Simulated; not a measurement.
# Ge wire along [100], 14 atoms a period, H-terminated: bands under strain

Aim: is the Ge wire along [100], 14 atoms a period, H-terminated a metal or a semiconductor?

Method: DFT PBE, plane waves, PAW; relaxation of a wire's period, in the first sound run; inputs show where later runs differ.

## Step 1: The structure

The cell holds 30 atoms: 14 Ge and 16 H. Its edges and angles: a = 15.801 Å, b = 15.801 Å, c = 5.760 Å, α = 90.0°, β = 90.0°, γ = 90.0°. Vacuum lies along a and b. The structure's axis is c.

## Step 2: Relaxation of atoms and period

Band widths follow the bond lengths, so the wire is relaxed first. The atoms and the third cell vector are free; the box across stays fixed as vacuum. A Fermi-Dirac smearing is set since the result may be a metal. The pressure printed is a third of the stress's trace over the whole box, vacuum included; only the stress along the axis is relaxed.

Input file input.yaml:

```yaml
crystal:
  lattice:
    - [15.801, 0.0, 0.0]
    - [0.0, 15.801, 0.0]
    - [0.0, 0.0, 5.76]
  atoms:
    - { symbol: Ge, position: [0.272176851, 0.636710741, 0.0] }
    - { symbol: Ge, position: [0.454443796, 0.454443796, 0.0] }
    - { symbol: Ge, position: [0.636710741, 0.636710741, 0.0] }
    - { symbol: H, position: [0.306309727, 0.306309727, 0.093634302] }
    - { symbol: H, position: [0.42031092, 0.78484481, 0.093634302] }
    - { symbol: H, position: [0.215176255, 0.579710145, 0.156365698] }
    - { symbol: H, position: [0.693711337, 0.693711337, 0.156365698] }
    - { symbol: Ge, position: [0.363310323, 0.363310323, 0.25] }
    - { symbol: Ge, position: [0.363310323, 0.727844214, 0.25] }
    - { symbol: Ge, position: [0.545577269, 0.545577269, 0.25] }
    - { symbol: H, position: [0.215176255, 0.511444392, 0.343634302] }
    - { symbol: H, position: [0.511444392, 0.215176255, 0.343634302] }
    - { symbol: H, position: [0.693711337, 0.3974432, 0.343634302] }
    - { symbol: H, position: [0.306309727, 0.78484481, 0.406365698] }
    - { symbol: Ge, position: [0.272176851, 0.454443796, 0.5] }
    - { symbol: Ge, position: [0.454443796, 0.272176851, 0.5] }
    - { symbol: Ge, position: [0.454443796, 0.636710741, 0.5] }
    - { symbol: Ge, position: [0.636710741, 0.454443796, 0.5] }
    - { symbol: H, position: [0.602577865, 0.78484481, 0.593634302] }
    - { symbol: H, position: [0.78484481, 0.602577865, 0.593634302] }
    - { symbol: H, position: [0.215176255, 0.3974432, 0.656365698] }
    - { symbol: H, position: [0.3974432, 0.215176255, 0.656365698] }
    - { symbol: Ge, position: [0.363310323, 0.545577269, 0.75] }
    - { symbol: Ge, position: [0.545577269, 0.363310323, 0.75] }
    - { symbol: Ge, position: [0.545577269, 0.727844214, 0.75] }
    - { symbol: Ge, position: [0.727844214, 0.545577269, 0.75] }
    - { symbol: H, position: [0.215176255, 0.693711337, 0.843634302] }
    - { symbol: H, position: [0.488576672, 0.78484481, 0.906365698] }
    - { symbol: H, position: [0.602577865, 0.306309727, 0.906365698] }
    - { symbol: H, position: [0.78484481, 0.488576672, 0.906365698] }
kpoints:
  mp_grid: { grid: [1, 1, 14] }
scf:
  occupations: { method: fermi_dirac, width: 0.05 }
hamiltonian:
  xc: pbe
relax:
  cell: { fix: [a, b, alpha, beta, gamma] }
  max_steps: 45
  f_tol: 0.03
```

Run with:

```console
$ dft run input.yaml --threads 4 --pin off --max-ram 16384MiB --backend cpu --events-out ev --progress --plain --runs-dir out
```

Numbers of over 12 decimals in the logs are rounded to 6 here.

The program printed:

```text
Engine: dft, aarch64-unknown-linux-gnu
Pseudopotentials: kind: paw
Pseudopotential: Ge, paw, valence charge 14, recommended cutoff 420 eV (normal), Ge.paw
Pseudopotential: H, paw, valence charge 1, recommended cutoff 420 eV (normal), H.paw
Functional definition: PBE
  parameter kappa = 0.804
  parameter beta = 0.066725
  exchange = pbe_x(kappa = kappa, mu = beta*pi^2/3)
  correlation = pbe_c(beta = beta)
Crystal: 30 atoms, lattice volume = 1438.108 Å³
Basis set: ecut = 420 eV, 28211 PW (Γ), exchange–correlation on 216×216×80 points (8 copies of the dense FFT grid, shifted against one another)
Bands: 136, of which v1, the nominal top of the filled ones, is band 106 counted from 1 (105 counted from 0)
Symmetry: 2 space group operations
Space group: C2 (ITA 5), of the structure as read, at distance tolerance 1.1e-4 Å
k-points: 8 of 14
Non-local potential: Ge, projectors of the file, l = 0: 2, l = 1: 2, l = 2: 3, l = 3: 1
Non-local potential: H, projectors of the file, l = 0: 2, l = 1: 1
PAW form: soft (Blöchl's): semilocal exchange-correlation on the pseudo side does not see the compensation charge
PAW one-centre angular grid: Ge, 590 points (default); XC on 64 Gauss nodes
PAW one-centre angular grid: H, 110 points (default); XC on 64 Gauss nodes
Initial density: superposition of atomic densities (neutral atoms: chi_scale 0, normalization atom), corrected by the library's trained network
Initial wavefunctions: pseudopotential atomic-orbital guess
Functional: x = pbe(κ = 0.804, μ = 0.219515), c = pbe(β = 0.066725)
SCF iter   1: F=—  HF=-60379.859160 eV  |F-HF|=—  |Δ(HF+E_count)|=         —  Δρ=1.18e-3  dr2=2.78e-2  ethr=1.77e-3  ⟨swp⟩=6.5  Hψ=4454  notcnv=0  defer=50
preconditioner: auto → Resta (q_TF=auto, 1.983 Å⁻¹)  ε∞=1.4  [insulator: Δε(μ)=2.897 eV  Ē_g=21.598 eV  σ=0.050 eV  W_gap=1.00  n_scr=182 (ndim 8)  ℏωp=14.3 eV  f_vac=0.645  D(μ)=0.00/eV (n_scr^D=0)  ε∞_Penn≈1.4  vacuum switching on, ρ_ref=3.4e-2 e/Å³]
SCF iter   2: F=—  HF=-60379.867649 eV  |F-HF|=—  |Δ(HF+E_count)|=   8.49e-3  Δρ=5.68e-4  dr2=6.28e-3  ethr=1.31e-5  ⟨swp⟩=2.0  Hψ=2147  notcnv=0  defer=191
SCF iter   3: F=—  HF=-60379.871930 eV  |F-HF|=—  |Δ(HF+E_count)|=   4.28e-3  Δρ=2.34e-4  dr2=2.18e-3  ethr=2.96e-6  ⟨swp⟩=2.0  Hψ=1744  notcnv=0  defer=191
SCF iter   4: F=—  HF=-60379.872315 eV  |F-HF|=—  |Δ(HF+E_count)|=   3.85e-4  Δρ=1.03e-4  dr2=3.79e-4  ethr=1.03e-6  ⟨swp⟩=3.0  Hψ=1744  notcnv=0  defer=191
SCF iter   5: F=—  HF=-60379.872288 eV  |F-HF|=—  |Δ(HF+E_count)|=   2.69e-5  Δρ=4.51e-5  dr2=5.50e-5  ethr=1.79e-7  ⟨swp⟩=2.0  Hψ=1696  notcnv=0  defer=191
SCF iter   6: F=—  HF=-60379.872783 eV  |F-HF|=—  |Δ(HF+E_count)|=   4.95e-4  Δρ=1.17e-5  dr2=2.94e-6  ethr=2.60e-8  ⟨swp⟩=2.0  Hψ=1830  notcnv=0  defer=192
SCF iter   7: F=—  HF=-60379.872786 eV  |F-HF|=—  |Δ(HF+E_count)|=   2.46e-6  Δρ=5.50e-6  dr2=1.60e-6  ethr=1.39e-9  ⟨swp⟩=2.0  Hψ=1207  notcnv=0  defer=192
SCF iter   8: F=-60379.872786 eV  HF=-60379.872786 eV  |F-HF|=1.11e-7  |Δ(HF+E_count)|=   1.09e-7  Δρ=2.17e-6  dr2=9.71e-8  ethr=4.72e-11  ⟨swp⟩=3.0  Hψ=3900  notcnv=0
SCF 1 converged in 8 iterations: F = -60379.872786 eV  dr2 = 9.71e-8
  greatest PAW one-centre occupation: 0.998 electrons in one spin orbital (limit 2), on the Ge atom at site 24 (counted from 0), in its partial waves of l = 2
relax step   1: F+E_penalty+E_count = -60379.87278597 eV  Δ(F+E_penalty+E_count) = +0.000e0 eV  max|allowed force component| = 3.055e-1 eV/Å  Δτ_max = 0.0000 Å  P = -0.424 GPa  Ω = 1438.108 Å³  fix = [a, b, alpha, beta, gamma]  reactions: a -0.475, b -0.475 GPa; alpha +0.103, beta +0.103, gamma -0.003 GPa/rad  (8 SCF iters, dr2 threshold 1.00e-7 eV, accepted)
Crystal: 30 atoms, lattice volume = 1442.623 Å³
Basis set: ecut = 420 eV, 28275 PW (Γ), exchange–correlation on 216×216×80 points (8 copies of the dense FFT grid, shifted against one another)
Initial density: handed on by an earlier stage of this run
Initial wavefunctions: those handed on with the density
iter 1 solved again at ethr=2.05e-4 eV; its pass at ethr=3.10e-3 eV (dr2=4.35e-1 eV) is discarded
SCF iter   1: F=—  HF=-60380.197720 eV  |F-HF|=—  |Δ(HF+E_count)|=         —  Δρ=7.47e-3  dr2=4.42e-1  ethr=2.05e-4  ⟨swp⟩=5.5  Hψ=4430  notcnv=0
preconditioner: auto → Resta (q_TF=auto, 1.982 Å⁻¹)  ε∞=1.4  [insulator: Δε(μ)=3.061 eV  Ē_g=21.721 eV  σ=0.050 eV  W_gap=1.00  n_scr=182 (ndim 8)  ℏωp=14.2 eV  f_vac=0.645  D(μ)=0.00/eV (n_scr^D=0)  ε∞_Penn≈1.4  vacuum switching on, ρ_ref=3.4e-2 e/Å³]
SCF iter   2: F=—  HF=-60380.132329 eV  |F-HF|=—  |Δ(HF+E_count)|=   6.54e-2  Δρ=3.53e-3  dr2=9.26e-2  ethr=2.05e-4  ⟨swp⟩=2.9  Hψ=1490  notcnv=0  defer=22
SCF iter   3: F=—  HF=-60380.128825 eV  |F-HF|=—  |Δ(HF+E_count)|=   3.50e-3  Δρ=6.15e-4  dr2=2.15e-2  ethr=4.37e-5  ⟨swp⟩=3.1  Hψ=1625  notcnv=0  defer=22
SCF iter   4: F=—  HF=-60380.124047 eV  |F-HF|=—  |Δ(HF+E_count)|=   4.78e-3  Δρ=2.02e-4  dr2=1.44e-3  ethr=1.02e-5  ⟨swp⟩=3.1  Hψ=2002  notcnv=0  defer=25
SCF iter   5: F=—  HF=-60380.124098 eV  |F-HF|=—  |Δ(HF+E_count)|=   5.12e-5  Δρ=7.95e-5  dr2=9.18e-5  ethr=6.80e-7  ⟨swp⟩=2.0  Hψ=1187  notcnv=0  defer=25
SCF iter   6: F=—  HF=-60380.124141 eV  |F-HF|=—  |Δ(HF+E_count)|=   4.29e-5  Δρ=2.28e-5  dr2=1.33e-5  ethr=4.33e-8  ⟨swp⟩=2.9  Hψ=1819  notcnv=0  defer=25
SCF iter   7: F=-60380.124142 eV  HF=-60380.124142 eV  |F-HF|=2.24e-7  |Δ(HF+E_count)|=   1.33e-6  Δρ=6.80e-6  dr2=9.73e-7  ethr=1.42e-9  ⟨swp⟩=4.0  Hψ=3104  notcnv=0
SCF 2 converged in 7 iterations: F = -60380.124142 eV  dr2 = 9.73e-7
  greatest PAW one-centre occupation: 0.998 electrons in one spin orbital (limit 2), on the Ge atom at site 8 (counted from 0), in its partial waves of l = 2
relax step   2: F+E_penalty+E_count = -60380.12414194 eV  Δ(F+E_penalty+E_count) = -2.514e-1 eV  max|allowed force component| = 3.129e-1 eV/Å  Δτ_max = 0.1949 Å  P = -0.133 GPa  Ω = 1442.623 Å³  energy of the carried Pulay correction = -7.627e-4 eV  fix = [a, b, alpha, beta, gamma]  reactions: a -0.140, b -0.140 GPa; alpha +0.039, beta +0.039, gamma +0.016 GPa/rad  (7 SCF iters, dr2 threshold 3.00e-6 eV, accepted)
Crystal: 30 atoms, lattice volume = 1442.657 Å³
iter 1 solved again at ethr=2.41e-5 eV; its pass at ethr=3.10e-3 eV (dr2=5.12e-2 eV) is discarded
SCF iter   1: F=—  HF=-60380.209204 eV  |F-HF|=—  |Δ(HF+E_count)|=         —  Δρ=2.38e-3  dr2=5.66e-2  ethr=2.41e-5  ⟨swp⟩=3.8  Hψ=4264  notcnv=0  defer=1
[...]
Initial wavefunctions: pseudopotential atomic-orbital guess (no wavefunctions were taken with the density)
iter 1 solved again at ethr=3.56e-7 eV; its pass at ethr=3.10e-3 eV (dr2=7.55e-4 eV) is discarded
SCF iter   1: F=—  HF=-60380.217631 eV  |F-HF|=—  |Δ(HF+E_count)|=         —  Δρ=2.33e-4  dr2=1.83e-5  ethr=3.56e-7  ⟨swp⟩=3.2  Hψ=7312  notcnv=0
preconditioner: auto → Resta (q_TF=auto, 1.981 Å⁻¹)  ε∞=1.4  [insulator: Δε(μ)=3.158 eV  Ē_g=21.694 eV  σ=0.050 eV  W_gap=1.00  n_scr=182 (ndim 8)  ℏωp=14.2 eV  f_vac=0.646  D(μ)=0.00/eV (n_scr^D=0)  ε∞_Penn≈1.4  vacuum switching on, ρ_ref=3.4e-2 e/Å³]
SCF iter   2: F=—  HF=-60380.250377 eV  |F-HF|=—  |Δ(HF+E_count)|=   3.27e-2  Δρ=1.17e-4  dr2=5.64e-6  ethr=8.66e-9  ⟨swp⟩=4.0  Hψ=2548  notcnv=0
SCF iter   3: F=—  HF=-60380.266038 eV  |F-HF|=—  |Δ(HF+E_count)|=   1.57e-2  Δρ=3.20e-5  dr2=4.11e-6  ethr=2.66e-9  ⟨swp⟩=3.4  Hψ=1899  notcnv=0
SCF iter   4: F=—  HF=-60380.268129 eV  |F-HF|=—  |Δ(HF+E_count)|=   2.09e-3  Δρ=7.56e-6  dr2=2.45e-7  ethr=1.94e-9  ⟨swp⟩=2.4  Hψ=1508  notcnv=0  defer=1
SCF iter   5: F=—  HF=-60380.268336 eV  |F-HF|=—  |Δ(HF+E_count)|=   2.06e-4  Δρ=1.69e-6  dr2=3.62e-8  ethr=1.15e-10  ⟨swp⟩=2.1  Hψ=1927  notcnv=0  defer=1
SCF iter   6: F=—  HF=-60380.268349 eV  |F-HF|=—  |Δ(HF+E_count)|=   1.31e-5  Δρ=4.77e-7  dr2=4.95e-9  ethr=1.71e-11  ⟨swp⟩=2.0  Hψ=1839  notcnv=0  defer=1
SCF iter   7: F=-60380.268351 eV  HF=-60380.268351 eV  |F-HF|=5.89e-8  |Δ(HF+E_count)|=   2.16e-6  Δρ=8.71e-8  dr2=2.51e-10  ethr=1.00e-12  ⟨swp⟩=3.0  Hψ=4042  notcnv=0
SCF 8 converged in 7 iterations: F = -60380.268351 eV  dr2 = 2.51e-10
relax step   8: F+E_penalty+E_count = -60380.26835107 eV  Δ(F+E_penalty+E_count) = -1.512e-3 eV  max|allowed force component| = 2.256e-2 eV/Å  Δτ_max = 0.0000 Å  P = -0.007 GPa  Ω = 1446.771 Å³  fix = [a, b, alpha, beta, gamma]  reactions: a -0.008, b -0.008 GPa; alpha -0.004, beta -0.004, gamma +0.001 GPa/rad  stress off target by 3.38e-3 GPa on what of the cell is left free  SCF on the basis re-selected at this cell (its energy is not comparable with the rows above)  (7 SCF iters)
basis re-selected at this cell: Δ(F+E_penalty+E_count) = -1.512e-3 eV, ΔP = +0.001 GPa vs the last step (what re-selecting the basis moved, of the pressure what is left beyond the Pulay correction that the steps carried, after the strain that the cell walked since its last selection, with what the two solves' SCF thresholds leave and, on support functions, any second-order correction that the steps lacked; it is no m [...]
SCF converged after 7 iterations
Free energy (F): -60380.268351 eV
Harris-Foulkes:  -60380.268351 eV  (|F-HF|=5.89e-8)
Internal energy: -60380.268351 eV  (E = F + TS)
E sigma→0 (E₀):  -60380.268351 eV
Fermi energy:    -1.140699 eV
--- Per-component energies (eV) ---
  E_band       = -4094.830742
  E_kinetic    = 1762.914347
  E_local      = -112763.182837  (includes V_loc(G=0)·N_el)
  E_nonlocal   = 5896.372510
  E_hartree    = 53250.979704
  E_xc         = -1191.378756
  E_vxc        = -1076.158073  (∫ρ·V_xc dr)
  E_paw        = -28300.332454  (= ΣΔE_a)
  E_vpaw       = -4416.722101  (= ΣTr[D̂ρ^β])
  E_aug_tail   = -0.015870  (compensation charges beyond the density's cutoff)
  E_ewald      = 20964.375005
  E_smearing   = -0.000000  (= −TS)
  E_closure    = -0.000000  (closes the sum)
  Σ components = -60380.268351   (vs F -60380.268351, Δ=0.00e0)
--- Forces (eV/Å), atoms counted from 1 ---
  atom   1  Ge    -0.02256014     0.01231310    -0.01170477
  atom   2  Ge     0.00165089     0.00790280     0.00190650
  atom   3  Ge     0.00125938     0.00322231    -0.00126447
  atom   4  H      0.00012891     0.00033337     0.00113411
  atom   5  H     -0.01430341    -0.01451806     0.00842631
  atom   6  H      0.01451806     0.01430341    -0.00842631
  atom   7  H     -0.00033337    -0.00012891    -0.00113411
  atom   8  Ge    -0.00322231    -0.00125938     0.00126447
  atom   9  Ge    -0.01231310     0.02256014     0.01170477
  atom  10  Ge    -0.00790280    -0.00165089    -0.00190650
  atom  11  H      0.01249886    -0.01132744     0.00967339
  atom  12  H     -0.00247691     0.00264080     0.00224989
  atom  13  H     -0.00063824     0.00000165     0.00038850
  atom  14  H      0.01825853    -0.01061571    -0.01678706
  atom  15  Ge    -0.02215342    -0.00935473     0.01074991
  atom  16  Ge     0.00118693    -0.00303982    -0.00197530
  atom  17  Ge     0.00073177    -0.00071116    -0.00140161
  atom  18  Ge     0.00494102    -0.00110587    -0.00035495
  atom  19  H     -0.01482244    -0.00908620     0.01729414
  atom  20  H      0.00059964    -0.00235425     0.00301586
  atom  21  H      0.00908620     0.01482244    -0.01729414
  atom  22  H      0.00235425    -0.00059964    -0.00301586
  atom  23  Ge     0.00071116    -0.00073177     0.00140161
  atom  24  Ge     0.00110587    -0.00494102     0.00035495
  atom  25  Ge     0.00935473     0.02215342    -0.01074991
  atom  26  Ge     0.00303982    -0.00118693     0.00197530
  atom  27  H      0.01061571    -0.01825853     0.01678706
  atom  28  H      0.01132744    -0.01249886    -0.00967339
  atom  29  H     -0.00000165     0.00063824    -0.00038850
  atom  30  H     -0.00264080     0.00247691    -0.00224989
  max |Σ_I F_I| component: 5.59e-7 eV/Å
--- Stress (GPa, compression-positive) ---
       -0.008335      -0.000627       0.004197
       -0.000627      -0.008335       0.004197
        0.004197       0.004197      -0.003378
  P = ⅓ Tr σ = -0.0067 GPa (-0.067 kbar)
--- Relaxed structure (7 steps of the walk, 6 accepted, 1 SCFs on fresh bases) ---
  F+E_penalty+E_count = -60380.26835107 eV   max|allowed force component| = 2.256e-2 eV/Å   (the final SCF, on the basis selected at the relaxed cell)
  cell:  # Å, volume = 1446.7706 Å³
    - [15.801, 0, 0]
    - [0, 15.801, 0]
    - [0, 0, 5.794694]
  atoms:
    - { symbol: Ge, position: [0.276152, 0.643785, -0.019529] }
    - { symbol: Ge, position: [0.453643, 0.455797, 0.00254032] }
    - { symbol: Ge, position: [0.633730, 0.634509, -0.00658084] }
    - { symbol: H, position: [0.307408, 0.309600, 0.105117] }
    - { symbol: H, position: [0.406788, 0.794779, 0.147685] }
    - { symbol: H, position: [0.205242, 0.593233, 0.102315] }
    - { symbol: H, position: [0.690421, 0.692613, 0.144883] }
    - { symbol: Ge, position: [0.365512, 0.366291, 0.256581] }
    - { symbol: Ge, position: [0.356236, 0.723869, 0.269529] }
    - { symbol: Ge, position: [0.544224, 0.546378, 0.247460] }
    - { symbol: H, position: [0.206400, 0.496862, 0.393167] }
    - { symbol: H, position: [0.514597, 0.220949, 0.346506] }
    - { symbol: H, position: [0.688717, 0.399571, 0.351003] }
    - { symbol: H, position: [0.293160, 0.767458, 0.436292] }
    - { symbol: Ge, position: [0.277222, 0.448949, 0.523166] }
    - { symbol: Ge, position: [0.455880, 0.276485, 0.497232] }
    - { symbol: Ge, position: [0.453495, 0.635187, 0.497215] }
    - { symbol: Ge, position: [0.632618, 0.457914, 0.503762] }
    - { symbol: H, position: [0.613547, 0.766477, 0.558142] }
    - { symbol: H, position: [0.783441, 0.599811, 0.605778] }
    - { symbol: H, position: [0.233544, 0.386474, 0.691858] }
    - { symbol: H, position: [0.400210, 0.216580, 0.644222] }
    - { symbol: Ge, position: [0.364834, 0.546526, 0.752785] }
    - { symbol: Ge, position: [0.542108, 0.367404, 0.746238] }
    - { symbol: Ge, position: [0.551072, 0.722800, 0.726834] }
    - { symbol: Ge, position: [0.723536, 0.544141, 0.752768] }
    - { symbol: H, position: [0.232563, 0.706861, 0.813708] }
    - { symbol: H, position: [0.503159, 0.793621, 0.856833] }
    - { symbol: H, position: [0.600450, 0.311304, 0.898997] }
    - { symbol: H, position: [0.779072, 0.485424, 0.903494] }
```

Wall time 7.6 min (4 threads of Arm Neoverse V1, shared host); peak memory 3.8 GiB; 28 min of CPU time.

The steps of the relaxation:

| step | energy less that of the first step (eV) | largest force component (eV/Å) | pressure (GPa) | volume (Å³) |
| --- | --- | --- | --- | --- |
| 1 | 0.0000 | 0.3055 | -0.42 | 1438.11 |
| 2 | -0.2514 | 0.3129 | -0.13 | 1442.62 |
| 3 | -0.3257 | 0.1038 | -0.03 | 1442.66 |
| 4 | -0.3818 | 0.0537 | -0.02 | 1449.20 |
| 5 | -0.3369 | 0.1968 | -0.02 | 1442.00 |
| 6 | -0.3930 | 0.0093 | 0.00 | 1446.40 |
| 7 | -0.3941 | 0.0225 | -0.01 | 1446.77 |
| 8* | -0.3956 | 0.0226 | -0.01 | 1446.77 |

Relaxation steps marked * repeat the geometry before them on a plane-wave basis chosen anew for their cell, so energy and pressure can jump there. Relaxation step 5 was tried and not accepted.

The run keeps the 2 symmetry operations that it works with, so distortions that break them were not tested.

| cell as run | before | after | change |
| --- | --- | --- | --- |
| c (Å) | 5.760 | 5.795 | +0.6 % |

The atoms that moved most (Å, along periodic axes as changes of fractional coordinates times the final cell, across vacuum about the mean position):

| atom | dx | dy | dz | length |
| --- | --- | --- | --- | --- |
| H5 | -0.214 | 0.157 | 0.313 | 0.410 |
| H6 | -0.157 | 0.214 | -0.313 | 0.410 |
| H19 | 0.173 | -0.290 | -0.206 | 0.396 |
| H21 | 0.290 | -0.173 | 0.206 | 0.396 |
| H28 | 0.230 | 0.139 | -0.287 | 0.393 |
| H11 | -0.139 | -0.230 | 0.287 | 0.393 |
| H27 | 0.275 | 0.208 | -0.173 | 0.386 |
| H14 | -0.208 | -0.275 | 0.173 | 0.386 |

The relaxed structure:

```cif
data_structure
_symmetry_space_group_name_H-M 'P 1'
_symmetry_Int_Tables_number 1
_cell_length_a 15.8010
_cell_length_b 15.8010
_cell_length_c 5.7947
_cell_angle_alpha 90.000
_cell_angle_beta 90.000
_cell_angle_gamma 90.000
_cell_volume 1446.77
loop_
_atom_site_label
_atom_site_type_symbol
_atom_site_fract_x
_atom_site_fract_y
_atom_site_fract_z
_atom_site_occupancy
Ge1 Ge 0.27615 0.64379 0.98047 1
Ge2 Ge 0.45364 0.45580 0.00254 1
Ge3 Ge 0.63373 0.63451 0.99342 1
H4 H 0.30741 0.30960 0.10512 1
H5 H 0.40679 0.79478 0.14769 1
H6 H 0.20524 0.59323 0.10231 1
H7 H 0.69042 0.69261 0.14488 1
Ge8 Ge 0.36551 0.36629 0.25658 1
Ge9 Ge 0.35624 0.72387 0.26953 1
Ge10 Ge 0.54422 0.54638 0.24746 1
H11 H 0.20640 0.49686 0.39317 1
H12 H 0.51460 0.22095 0.34651 1
H13 H 0.68872 0.39957 0.35100 1
H14 H 0.29316 0.76746 0.43629 1
Ge15 Ge 0.27722 0.44895 0.52317 1
Ge16 Ge 0.45588 0.27648 0.49723 1
Ge17 Ge 0.45349 0.63519 0.49722 1
Ge18 Ge 0.63262 0.45791 0.50376 1
H19 H 0.61355 0.76648 0.55814 1
H20 H 0.78344 0.59981 0.60578 1
H21 H 0.23354 0.38647 0.69186 1
H22 H 0.40021 0.21658 0.64422 1
Ge23 Ge 0.36483 0.54653 0.75278 1
Ge24 Ge 0.54211 0.36740 0.74624 1
Ge25 Ge 0.55107 0.72280 0.72683 1
Ge26 Ge 0.72354 0.54414 0.75277 1
H27 H 0.23256 0.70686 0.81371 1
H28 H 0.50316 0.79362 0.85683 1
H29 H 0.60045 0.31130 0.89900 1
H30 H 0.77907 0.48542 0.90349 1
```

Numbers from this step:

| Item | Value |
| --- | --- |
| cell length along the wire | 5.795 Å |

The cell's length comes to 5.795 Å with spin left out.

[end of part 1 of 3]

[Logs are printed without paths, hosts, clocks, repeated set-up lines and the standing remarks that a program may print on its own settings, such as how far it seeks lower states.]

[Hosts, paths, dates, database ids (printed as entryN), source tags and the programs' standing remarks are cut or masked in the printed files.]
